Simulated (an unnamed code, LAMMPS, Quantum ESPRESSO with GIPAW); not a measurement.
# P8Li12O26: 17O MQMAS, from peak positions to sites

The model is a phosphate glass of 46 atoms, P8Li12O26, relaxed by DFT; shifts by GIPAW (PBE, against liquid water), field gradients by PAW. The triple-quantum MAS spectrum is simulated at 20 T (115.5 MHz, spin 5/2), sheared, with both axes in ppm so that δ_F1 = δ_iso − (10/17) δ_QIS and the centre of gravity δ_F2 = δ_iso + δ_QIS.

```csv
ridge,atoms,δ_F1 (ppm),δ_F2 (ppm)
1,1,137.32,74.54
2,1,136.06,71.71
3,1,131.56,60.31
4,1,130.88,56.96
5,1,130.63,63.25
6,1,130.58,63.86
7,1,99.17,76.75
8,1,98.83,76.46
9,1,95.02,69.10
10,1,94.05,74.59
11,1,94.04,67.85
12,1,93.11,70.71
13,1,92.29,69.24
14,1,91.43,65.51
15,1,91.07,65.17
16,1,91.07,69.01
17,1,90.60,66.97
18,1,89.97,67.30
19,1,88.32,63.63
20,1,88.31,65.56
21,1,88.26,64.45
22,1,88.07,63.57
23,1,86.94,61.04
24,1,86.45,60.54
25,1,84.32,60.64
26,1,84.25,59.38
```

**Question.** Find δ_iso and P_Q for each ridge.

δ_iso = (17 δ_F1 + 10 δ_F2) / 27 and δ_QIS = (17/27)(δ_F2 − δ_F1) = −6000 (P_Q/ν0)² ppm, with P_Q = |C_Q| (1 + η²/3)^½.

```csv
ridge,δ_iso (ppm),P_Q (MHz),surroundings in the model,mean bond (Å),bridge angle (°)
1,114.1,9.37,bridging P-O-P,1.620,143
2,112.2,9.49,bridging P-O-P,1.627,140
3,105.2,9.99,bridging P-O-P,1.606,159
4,103.5,10.17,bridging P-O-P,1.605,161
5,105.7,9.71,bridging P-O-P,1.609,150
6,105.9,9.66,bridging P-O-P,1.614,147
7,90.9,5.60,non-bridging P-O,1.539,-
8,90.5,5.59,non-bridging P-O,1.516,-
9,85.4,6.02,non-bridging P-O,1.500,-
10,86.8,5.22,non-bridging P-O,1.492,-
11,84.3,6.05,non-bridging P-O,1.513,-
12,84.8,5.60,non-bridging P-O,1.541,-
13,83.8,5.68,non-bridging P-O,1.540,-
14,81.8,6.02,non-bridging P-O,1.498,-
15,81.5,6.02,non-bridging P-O,1.515,-
16,82.9,5.56,non-bridging P-O,1.555,-
17,81.8,5.75,non-bridging P-O,1.509,-
18,81.6,5.63,non-bridging P-O,1.544,-
19,79.2,5.88,non-bridging P-O,1.561,-
20,79.9,5.64,non-bridging P-O,1.535,-
21,79.4,5.77,non-bridging P-O,1.528,-
22,79.0,5.86,non-bridging P-O,1.505,-
23,77.3,6.02,non-bridging P-O,1.514,-
24,76.9,6.02,non-bridging P-O,1.525,-
25,75.6,5.76,non-bridging P-O,1.553,-
26,75.0,5.90,non-bridging P-O,1.505,-
```

The last columns come from the model and can't be read from the spectrum alone. Sites with P_Q over about 8 MHz are hard to excite and would be weak in a measured spectrum. By surroundings the 17O shifts are bridging P-O-P: 103.5 to 114.1; non-bridging P-O: 75.0 to 90.9 ppm. A cell this small, quenched at 50 K/ps, samples local units but gives no reliable shares of them. In tests on four oxide crystals this set-up gave field gradients 4 to 9 % above those of a second PAW code at oxygen, and 6 % below at Al in corundum. The response used a single k-point, (¼, ¼, ¼). In tests on three oxide cells of about 25 atoms that left errors of 1 to 3.5 ppm on Si and Al, under 1 ppm on B, Li and H and 5 to 12 ppm on O (r.m.s., against a shifted 2×2×2 mesh); other nuclei were not tested. Spans missed by up to 10 ppm on Si and Al and by tens of ppm on O, so none are given for anions. The reference line of 17O has a scatter of 5.0 ppm.

Measured cost of this study's runs, whether or not they are used above (PBE, Li6P4O13, 46 atoms), on shared hosts:

| program | run | k-mesh | cutoff | hardware | wall time |
| --- | --- | --- | --- | --- | --- |
| unnamed code | SCF and fields at the nuclei | 2×2×2 | 420 eV | 4 threads of Arm Neoverse V1 | 28 s |

Each time is that of one step. Some steps read the files of earlier runs, which need not all be listed here.

[Logs are printed without paths, hosts, clocks, repeated set-up lines and the standing remarks that a program may print on its own settings, such as how far it seeks lower states.]

[Hosts, paths, dates, database ids (printed as entryN), source tags and the programs' standing remarks are cut or masked in the printed files.]

[Where a shifted k mesh is named, it is that of the shielding runs; field gradients and relaxations by the unnamed code can have run on the unshifted mesh.]

[This study's Quantum ESPRESSO runs used a patched development version (8.0dev).]
